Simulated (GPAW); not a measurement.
# Calculated records

```
! title: STM contrast on 1T-MnSe2 monolayer
! method: GPAW, PAW setups; slab in vacuum (and 1 further level or step)
! program: GPAW 26.7.0
! settings of one run: mode pw, cutoff 400 eV, PBE, k mesh (9, 9), fermi-dirac smearing, smearing width 0.05 eV, nbands 160, dipole on, probe 5.8 Å, height 3 Å, vac 8 Å, STM (-0.5, 0.5) V, collinear spin, starting moments 0 4 0 μB
! cost: 3 runs, 8.5 min in all on 1 thread of Arm Neoverse V2, shared host (the runs of this entry)
! notes: One magnetic start was tried; another order may lie lower. The layer’s cell and atoms come from the relaxation; spin-orbit coupling and temperature are left out.
! work function, both faces: 5.08 eV
! dipole along the normal: 3.2e-4 e Å, near the numerical noise
! corrugation at -0.5 V: 0.198 Å
! corrugation at 0.5 V: 0.356 Å
CELL_PARAMETERS angstrom
3.48199 0.00000 0.00000
-1.74100 3.01549 0.00000
0.00000 0.00000 18.87730
ATOMIC_POSITIONS crystal
Se 0.66667 0.33333 0.42379
Mn 0.00000 0.00000 0.50000
Se 0.33333 0.66667 0.57621
```

[Logs are printed without paths, hosts, clocks, repeated set-up lines and the standing remarks that a program may print on its own settings, such as how far it seeks lower states.]

[Hosts, paths, dates, database ids (printed as entryN), source tags and the programs' standing remarks are cut or masked in the printed files.]
